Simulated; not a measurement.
# Phonons of Zn-W-W-Zn stack of (111) layers, part 2 of 3

Question: is the lattice of Zn-W-W-Zn stack of (111) layers stable, and if so, what are its coupling constant and resistivity?

DFT PBEsol, scalar-relativistic, plane waves, PAW; PAW set soft_1.

So far: Starting point; Rough relaxation; Relaxation.

**4. Tight relaxation**

Residual forces and stress shift phonon frequencies, so the cell is relaxed again, with tight thresholds and the mesh and smearing of this input.

File input.yaml:

```yaml
crystal:
  lattice:
    - [2.7093568023, 0.0, 0.0]
    - [-1.3546784012, 2.3463718187, 0.0]
    - [0.0, 0.0, 37.5918017562]
  atoms:
    - { symbol: Zn, position: [0.0, 0.0, 0.1429632964] }
    - { symbol: W, position: [0.3333333333, 0.6666666667, 0.2060413489] }
    - { symbol: W, position: [0.6666666667, 0.3333333333, 0.2700172374] }
    - { symbol: Zn, position: [0.0, 0.0, 0.3330952899] }
  periodic: [true, true, false]
kpoints:
  mp_grid: { grid: [12, 12, 1] }
hamiltonian:
  xc: pbesol
  pseudopotentials: { kind: paw, paw: { folder: soft_1 }, xc_functional: pbe }
scf:
  occupations: { method: methfessel_paxton, width: 0.2 }
output:
  forces: true
  stress: true
  eigenvalues: true
relax:
  adjacent_minimum: "off"
  f_tol: 0.001
  max_steps: 60
  cell: { stress_2d_tol: 0.002 }
```

Command:

```sh
> dft run input.yaml --threads 4 --pin off --max-ram 12288MiB --backend cpu --events-out ev --progress --plain --runs-dir out
```

Numbers of over 12 decimals in the logs are rounded to 6 here.

The log of the run:

```text
[the first part of the log is left out]
  E_aug_tail   = -0.000219  (compensation charges beyond the density's cutoff)
  E_ewald      = 117638.385429
  E_core_change = 2.038427  (= ΣΔE_core)
  E_smearing   = -0.006008  (= −TS)
  E_closure    = -0.000000  (closes the sum)
  Σ components = -27074.932460   (vs F -27074.932460, Δ=0.00e0)
--- Forces (eV/Å), atoms counted from 1 ---
  atom   1  Zn     0.00000000     0.00000000    -0.00020356
  atom   2  W     -0.00000000    -0.00000000     0.00044174
[...]
0.000000       0.000000      -0.000000
  P = ½ c Tr σ = -0.0012 N/m
--- Band table (eV; the first three rows and the last of 19) ---
[...]
--- Relaxed structure (3 steps of the walk, 2 accepted, 1 SCFs on fresh bases) ---
[...]
cell:  # Å, volume = 238.9891 Å³
    - [2.709425, 2.8868290663292947e-11, 0]
    - [-1.354712, 2.346431, 0]
    - [0, 0, 37.5918017562]
  atoms:
    - { symbol: Zn, position: [0, 0, 0.142923] }
    - { symbol: W, position: [0.333333, 0.666667, 0.206019] }
    - { symbol: W, position: [0.666667, 0.333333, 0.270039] }
    - { symbol: Zn, position: [0, 0, 0.333136] }
```

The job ended after 26 s (4 threads of Arm Neoverse N1, shared host; peak memory 0.67 GiB).

Little changed from the start: no atom moved by 0.005 Å and no cell edge by 0.1 %.

**5. Phonons by linear response: q 2×2×1, k 6×6×1**

Couplings are defined for a stable lattice alone, so phonons come first.

File input.yaml:

```yaml
crystal:
  lattice:
    - [2.7094249252, 0.0, 0.0]
    - [-1.3547124626, 2.3464308149, 0.0]
    - [0.0, 0.0, 37.5918017562]
  atoms:
    - { symbol: Zn, position: [0.0, 0.0, 0.1429227196] }
    - { symbol: W, position: [0.3333333333, 0.6666666667, 0.2060193493] }
    - { symbol: W, position: [0.6666666667, 0.3333333333, 0.270039237] }
    - { symbol: Zn, position: [0.0, 0.0, 0.3331358667] }
  periodic: [true, true, false]
kpoints:
  mp_grid: { grid: [6, 6, 1] }
hamiltonian:
  xc: pbesol
  pseudopotentials: { kind: paw, paw: { folder: soft_1 }, xc_functional: pbe }
scf:
  occupations: { method: methfessel_paxton, width: 0.2 }
output:
  eigenvalues: true
phonons:
  method: dfpt
  qmesh: [2, 2, 1]
  temperatures: { t_max: 1000, t_step: 50 }
  qpath:
    path:
      - [0.0, 0.0, 0.0]
      - [0.5, 0.0, 0.0]
      - [0.33333333, 0.33333333, 0.0]
      - [0.0, 0.0, 0.0]
    npoints: 10
```

The log of the run:

```text
Warning: crystal.symmetry: narrowed to the stabiliser of the run's FFT grids — unitary ops 12 → 6. A phonons.method: dfpt run fills in the rows of the dynamical matrix that it does not solve by its symmetry operations, which is exact only for operations that map its FFT grids onto themselves: filled in by any other, the frequencies could depend on the order in which like atoms are typed, or, by more than the grids' own error, on where the crystal sits among the grids' points. Excluded: 6 operations. The run can therefore solve more perturbations, solve them on more k-points, or both, and cost more. [rest of the remark cut]
[...]
Crystal: 4 atoms, lattice volume = 238.989 Å³
Basis set: ecut = 420 eV, 4727 PW (Γ), exchange–correlation on 40×40×512 points (8 copies of the dense FFT grid, shifted against one another)
Bands: 32, of which v1, the nominal top of the filled ones, is band 26 counted from 1 (25 counted from 0)
Symmetry: 12 space group operations
k-points: 7 of 36 (irreducible under 6 space group operations, time reversal used)
[...]
SCF iter   1: F=—  HF=-27078.054567 eV  |F-HF|=—  |Δ(HF+E_count)|=         —  Δρ=4.84e-2  dr2=5.09e1  ethr=3.10e-3  ⟨swp⟩=16.7  Hψ=2090  notcnv=0
[...]
SCF iter  14: F=-27074.845590 eV  HF=-27074.845590 eV  |F-HF|=1.58e-9  |Δ(HF+E_count)|=   5.60e-9  S|Δr|=    0.00e0  Δρ=7.25e-8  dr2=9.59e-12  ethr=1.00e-12  ⟨swp⟩=18.9  Hψ=2507  notcnv=0
SCF 1 converged in 14 iterations: F = -27074.845590 eV  dr2 = 9.59e-12
[...]
phonons: the bands overlap, so this run is a metal and interpolates without the dipole-dipole term. If the crystal is really an insulator or semiconductor, its LO-TO splitting is missing
NSCF: frozen V_eff on 7 k-points
WARN: eigensolver did not converge (k=0): 1 band(s) unlocked after 2 eigensolves, warm-restarted (20 sweeps on the last) at ethr=1.59e-12 eV (storage-precision floor; scheduled 1.00e-12 eV) (lowest unlocked band 31, counted from 0; max residual 2.68e-5 eV among the unlocked bands, 2.68e-5 eV over every band; other slots of this pass that fall short are told together in one closing line; warning suppressed until the next SCF loop or pass starts)
[...]
DFPT response loops at q = (0, 0, 0) (fractional): preconditioner auto → none (partly filled bands, converged f_vac=0.704); β = 0.50; Broyden in place of MSR1
[...]
SCF converged after 14 iterations
Stability not checked: this state was not tested for a lower state beside it, because cold or Methfessel-Paxton smearing, or corrected tetrahedra, fill the levels in a way that the test cannot read (fill_not_monotonic; see scf.lower_state_search)
Free energy (F): -27074.845590 eV
[...]
Internal energy: -27074.832409 eV  (E = F + TS)
E sigma→0 (E₀):  -27074.842295 eV
Entropy (-TS):   -0.013181 eV (-3.295 meV/atom)
Fermi energy:    -5.003643 eV
[...]
--- Band table (eV; the first three rows and the last of 7) ---
  k-point 0: bands = [... 22 lower, -7.0359, -6.4956, -5.7273, -5.3731, -5.3731, -5.1011, -5.1011, -2.0607, ... 2 higher]
  k-point 1: bands = [... 22 lower, -6.9944, -6.5024, -6.3536, -5.7415, -5.3829, -4.2630, -4.0512, -2.9605, ... 2 higher]
  k-point 2: bands = [... 22 lower, -7.9356, -6.4256, -5.3560, -5.2282, -3.9022, -3.3277, -2.5333, -1.7387, ... 2 higher]
  k-point 6: bands = [... 22 lower, -6.8410, -6.5047, -6.5047, -4.0140, -4.0107, -4.0107, -1.8063, -1.8063, ... 2 higher]
--- Phonons (Γ-DFPT): 8 representative perturbations + reference (Σ response iterations 48) ---
  ASR residual: 3.151e-5 → 0.000e0 eV/Å²; symmetrization residual: 1.480e-5 eV/Å²
  The last average, over the group as it would stand without the narrowing to the FFT grids, took up to 2.508e-6 eV/Å² of the zone centre's force constants
  ASR residual per site (eV/Å²): 1.64e-5 2.93e-5 3.15e-5 2.25e-5
  Γ frequencies (cm⁻¹): -39.42 -39.42 0.00 0.00 0.00 61.58 61.58 65.96 65.96 115.80 130.73 178.16
--- Phonons (arbitrary-q DFPT): 2 irreducible q on the 2×2×1 mesh ---
  q = [0.0000, 0.0000, 0.0000] (star 1, of the zone-centre solve; hermiticity 2.57e-6, symmetrization 1.64e-13, taken by the last average 2.18e-7): -39.42 -39.42 -0.00 -0.00 0.00 61.58 61.58 65.96 65.96 115.80 130.73 178.16
  q = [0.0000, -0.5000, 0.0000] (star 3, 12 solved perturbations on 13 of 36 k-point pairs; hermiticity 1.71e-6, symmetrization 7.46e-7, taken by the last average 3.30e-7): -108.92 46.35 48.40 107.00 107.08 115.40 121.64 123.92 151.14 153.22 220.49 231.58
  sum rule: each row above includes the acoustic sum rule's correction from the zone centre's row sums; it moved no ω² by more than (0.31 cm⁻¹)²
  mesh force constants: q→R imaginary residual 1.00e-17; ASR residual 3.151e-5 → 0.000e0 eV/Å²; symmetrization residual 5.329e-15 eV/Å²
  interpolated dispersion: 31 rows × 12 modes
  density of states and harmonic sums: on the 26×26×1 q-mesh, interpolated from the force constants of a 2×2×1 supercell (no non-analytic term)
  largest difference from the sums on the solved wave vectors: F 1.83e-1 eV, S 2.65e-4 and C_V 8.26e-5 eV/K
  zero-point energy: 0.080753 eV/cell   skipped modes (ω ≤ 0): 80, of them read as no rigid motion or as one in doubt: 77 (1.046e0 modes/cell left out, lowest -108.92 cm⁻¹)   left out of the sums: 8.75e-2 of the cell's modes: C_V's classical limit lies that fraction below 3 k_B per atom; for a crystal, a wire or a layer, F and S can be off by more, and a phonons.interpolated_qmesh denser along its periods is the remedy for the sampling
```

Wall time 2.6 min (4 threads); peak memory 1 GiB; 9.7 min of CPU time.

The column dr2 measures how far the density is from self-consistency, as an energy; F and HF (Harris–Foulkes) agree once it is small.

Numbers from this step:

| Quantity | Value |
| --- | --- |
| share of imaginary modes in the plain interpolation between solved wavevectors | 0.0843 |
| highest frequency, solved or plainly interpolated | 231.6 cm⁻¹ |

Solved on the 2×2×1 mesh alone; all other wavevectors are interpolated. Phonon branches along the path, in cm⁻¹:

| point | branch 1 | branch 2 | branch 3 | branch 4 | branch 9 | branch 10 | branch 11 | branch 12 |
| --- | --- | --- | --- | --- | --- | --- | --- | --- |
| Γ | -39 | -39 | 0 | 0 | 66 | 116 | 131 | 178 |
| halfway | -78 | 25 | 27 | 87 | 124 | 156 | 166 | 168 |
| M | -109 | 46 | 48 | 107 | 151 | 153 | 220 | 232 |
| halfway | -35 | 58 | 93 | 111 | 149 | 149 | 207 | 212 |
| K | 85 | 85 | 110 | 110 | 157 | 171 | 171 | 174 |
| halfway | -58 | 44 | 48 | 92 | 126 | 155 | 170 | 176 |
| Γ | -39 | -39 | 0 | 0 | 66 | 116 | 131 | 178 |

Lowest modes at the softest wavevector of the mesh. The modes at q = (0.000, 0.500, 0.000) (shares of kinetic energy by element, %) (negative means imaginary):

| mode | frequency (cm⁻¹) | Zn % | W % |
| --- | --- | --- | --- |
| 1 | -108.9 | 1 | 99 |
| 2 | 46.3 | 4 | 96 |
| 3 | 48.4 | 9 | 91 |
| 4 | 107.0 | 96 | 4 |
| 5 | 107.1 | 99 | 1 |
| 6 | 115.4 | 76 | 24 |

Displacements in mode 1 (-108.9 cm⁻¹), the largest set to 1, in the home cell:
```
Zn1  0.16  0.00  0.00
W2  -1.00  0.00  0.00
W3  -1.00  0.00  0.00
Zn4 -0.16  0.00  0.00
```

Displacements in mode 6 (115.4 cm⁻¹), the largest set to 1, in the home cell:
```
Zn1  0.00 -0.06  1.00
W2   0.00  0.03 -0.33
W3   0.00 -0.03  0.33
Zn4  0.00 -0.06  1.00
```

Among the solved wavevectors the lowest mode, translations apart, is -109 cm⁻¹, imaginary.

**6. Phonons by linear response: q 3×3×1, k 9×9×1**

An imaginary mode on so few k-points may come from the sampling, so the phonons are repeated with another q and k mesh.

Edit input.yaml of step 5 so:

```diff
@@ -12,3 +12,3 @@
 kpoints:
-  mp_grid: { grid: [6, 6, 1] }
+  mp_grid: { grid: [9, 9, 1] }
 hamiltonian:
@@ -22,3 +22,3 @@
   method: dfpt
-  qmesh: [2, 2, 1]
+  qmesh: [3, 3, 1]
   temperatures: { t_max: 1000, t_step: 50 }
```

The log of the run:

```text
[...]
Crystal: 4 atoms, lattice volume = 238.989 Å³
Basis set: ecut = 420 eV, 4727 PW (Γ), exchange–correlation on 40×40×512 points (8 copies of the dense FFT grid, shifted against one another)
Bands: 32, of which v1, the nominal top of the filled ones, is band 26 counted from 1 (25 counted from 0)
Symmetry: 12 space group operations
k-points: 12 of 81 (irreducible under 6 space group operations, time reversal used)
[...]
SCF iter   1: F=—  HF=-27078.170257 eV  |F-HF|=—  |Δ(HF+E_count)|=         —  Δρ=4.51e-2  dr2=4.22e1  ethr=3.10e-3  ⟨swp⟩=16.5  Hψ=3524  notcnv=0
[...]
SCF iter  14: F=-27074.905911 eV  HF=-27074.905911 eV  |F-HF|=4.00e-11  |Δ(HF+E_count)|=  6.40e-10  S|Δr|=    0.00e0  Δρ=3.11e-8  dr2=1.47e-12  ethr=1.00e-12  ⟨swp⟩=22.0  Hψ=3841  notcnv=0
SCF 1 converged in 14 iterations: F = -27074.905911 eV  dr2 = 1.47e-12
[...]
WARN: eigensolver did not converge in 4 slots of this pass, the one above among them; of largest residual over every band (k=1): 1 band(s) unlocked (lowest unlocked band 31, counted from 0; max residual 1.82e-2 eV among the unlocked bands, 1.82e-2 eV over every band); of lowest unlocked band (k=0): band 31
[...]
SCF converged after 14 iterations
[...]
Free energy (F): -27074.905911 eV
[...]
Internal energy: -27074.902573 eV  (E = F + TS)
E sigma→0 (E₀):  -27074.905077 eV
Entropy (-TS):   -0.003338 eV (-0.835 meV/atom)
Fermi energy:    -4.888659 eV
[...]
--- Band table (eV; the first three rows and the last of 12) ---
  k-point 0: bands = [... 22 lower, -7.0346, -6.4751, -5.7147, -5.3488, -5.3488, -5.0752, -5.0752, -2.0614, ... 2 higher]
  k-point 1: bands = [... 22 lower, -6.9179, -6.4022, -5.9755, -5.6788, -5.3942, -4.8388, -4.5892, -2.6156, ... 2 higher]
  k-point 2: bands = [... 22 lower, -7.3099, -6.6174, -6.3505, -5.7849, -4.8916, -3.6991, -3.2968, -3.0646, ... 2 higher]
  k-point 11: bands = [... 22 lower, -6.8049, -6.4729, -6.4729, -3.9976, -3.9840, -3.9840, -1.7807, -1.7807, ... 2 higher]
[...]
ASR residual: 6.907e-5 → 0.000e0 eV/Å²; symmetrization residual: 7.660e-6 eV/Å²
[...]
ASR residual per site (eV/Å²): 6.91e-5 5.65e-5 1.35e-6 3.01e-5
[...]
--- Phonons (arbitrary-q DFPT): 3 irreducible q on the 3×3×1 mesh ---
[...]
q = [0.3333, 0.3333, 0.0000] (star 2, 8 solved perturbations in 256 linear systems a pass and spin channel, the states on 45 of 81 k-point pairs; hermiticity 2.53e-6, symmetrization 2.37e-7, taken by the last average 1.74e-6): 46.68 46.68 114.42 118.55 121.91 121.91 130.91 130.91 156.68 166.15 166.15 173.64
[...]
interpolated dispersion: 31 rows × 12 modes
[...]
```

Elapsed: 7.7 min, on 4 threads; peak memory 1.4 GiB.

Numbers from this step:

- share of imaginary modes in the plain interpolation between solved wavevectors: 0.0548
- highest frequency, solved or plainly interpolated: 232 cm⁻¹

Solved on the 3×3×1 mesh alone; all other wavevectors are interpolated. Phonon branches along the path, in cm⁻¹:

| point | branch 1 | branch 2 | branch 3 | branch 4 | branch 9 | branch 10 | branch 11 | branch 12 |
| --- | --- | --- | --- | --- | --- | --- | --- | --- |
| Γ | -41 | -41 | 0 | 0 | 68 | 110 | 137 | 179 |
| halfway | -37 | 27 | 54 | 90 | 138 | 160 | 164 | 190 |
| M | -73 | -30 | 66 | 101 | 157 | 164 | 228 | 232 |
| halfway | 47 | 51 | 81 | 86 | 152 | 154 | 207 | 214 |
| K | 47 | 47 | 114 | 119 | 157 | 166 | 166 | 174 |
| halfway | 36 | 44 | 65 | 94 | 139 | 161 | 171 | 193 |
| Γ | -41 | -41 | 0 | 0 | 68 | 110 | 137 | 179 |

Lowest modes at the softest wavevector of the mesh. Modes at q = (0.333, -0.333, 0.000), with each element's share of the kinetic energy (negative means imaginary):

| mode | frequency (cm⁻¹) | Zn % | W % |
| --- | --- | --- | --- |
| 1 | -53.5 | 3 | 97 |
| 2 | 12.4 | 4 | 96 |
| 3 | 59.8 | 14 | 86 |
| 4 | 97.3 | 97 | 3 |
| 5 | 98.1 | 96 | 4 |
| 6 | 108.6 | 92 | 8 |

Displacements in mode 1 (-53.5 cm⁻¹), the largest set to 1, in the home cell (x, y, z of the real part, then of the imaginary part):
```
Zn1  0.16  0.28  0.00 -0.03 -0.05  0.00
W2   0.58  1.00  0.00  0.04  0.08  0.00
W3  -0.58 -1.00  0.00  0.04  0.08  0.00
Zn4 -0.16 -0.28  0.00 -0.03 -0.05  0.00
```

Displacements in mode 3 (59.8 cm⁻¹), the largest set to 1, in the home cell (x, y, z of the real part, then of the imaginary part):
```
Zn1  0.30 -0.18 -0.33  0.15 -0.09 -0.45
W2   0.07 -0.04 -0.71  0.06 -0.03 -0.70
W3  -0.07  0.04  0.72  0.06 -0.03 -0.70
Zn4 -0.30  0.18  0.33  0.15 -0.09 -0.45
```

(Part 2 of 3 ends here.)

[Logs are printed without paths, hosts, clocks, repeated set-up lines and the standing remarks that a program may print on its own settings, such as how far it seeks lower states.]

[Hosts, paths, dates, database ids (printed as entryN), source tags and the programs' standing remarks are cut or masked in the printed files.]
